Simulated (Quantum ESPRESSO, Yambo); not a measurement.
Planning a run of Yambo 5.3.0 on HfS2 (1T monolayer). The input:

```
HF_and_locXC
gw0
dyson
ppa
em1d
rim_cut
rim_w
RandQpts= 3000000
RandGvec= 100 RL
CUTGeo= "slab z"
RandGvecW= 9 RL
EXXRLvcs= 50 Ry
VXCRLvcs= 200 Ry
Chimod= "HARTREE"
% BndsRnXp
 1 | 102 |
%
NGsBlkXp= 6 Ry
% LongDrXp
 1 | 1 | 0 |
%
% GbndRnge
 1 | 102 |
%
DysSolver= "n"
ExtendOut
PPAPntXp= 27.21138 eV
% QPkrange
 1 | 1 | 11 | 14 |
 2 | 2 | 11 | 14 |
%
```

```sh
OMP_NUM_THREADS=2 mpirun -n 4 yambo -F gw13.in -J gw13 -C gw13 > gw13.log
```

The stored states that it reads are on a 3×3×1 mesh. The cell holds 3 atoms: 1 Hf and 2 S. Its edges and angles: a = 3.654 Å, b = 3.654 Å, c = 16.000 Å, α = 90.0°, β = 90.0°, γ = 120.0°. It derives from  ([{'formula': 'HfS2', 'spacegroup': 164, 'source': 'prototype of the bulk crystal'}]). Vacuum lies along c.

Estimate wall time and host memory on 4 MPI ranks of Arm Neoverse V1, shared host.

It took 25 s; on shared hardware allow 13 s to 50 s. Peak host memory was 1.6 GiB.

The screening grows as filled bands × empty bands × pairs of k points, times the square of the screening basis for the matrix.

[Paths, hosts, dates, memory and timing lines, banners, echoed tables and standing remarks are left out of the program output.]

[Logs are printed without paths, hosts, clocks, repeated set-up lines and the standing remarks that a program may print on its own settings, such as how far it seeks lower states.]

[Runs of the session that timed out or met a known fault of the program may be left out.]

[Hosts, paths, dates, database ids (printed as entryN), source tags and the programs' standing remarks are cut or masked in the printed files.]

[This study's Quantum ESPRESSO runs used version 7.5.]
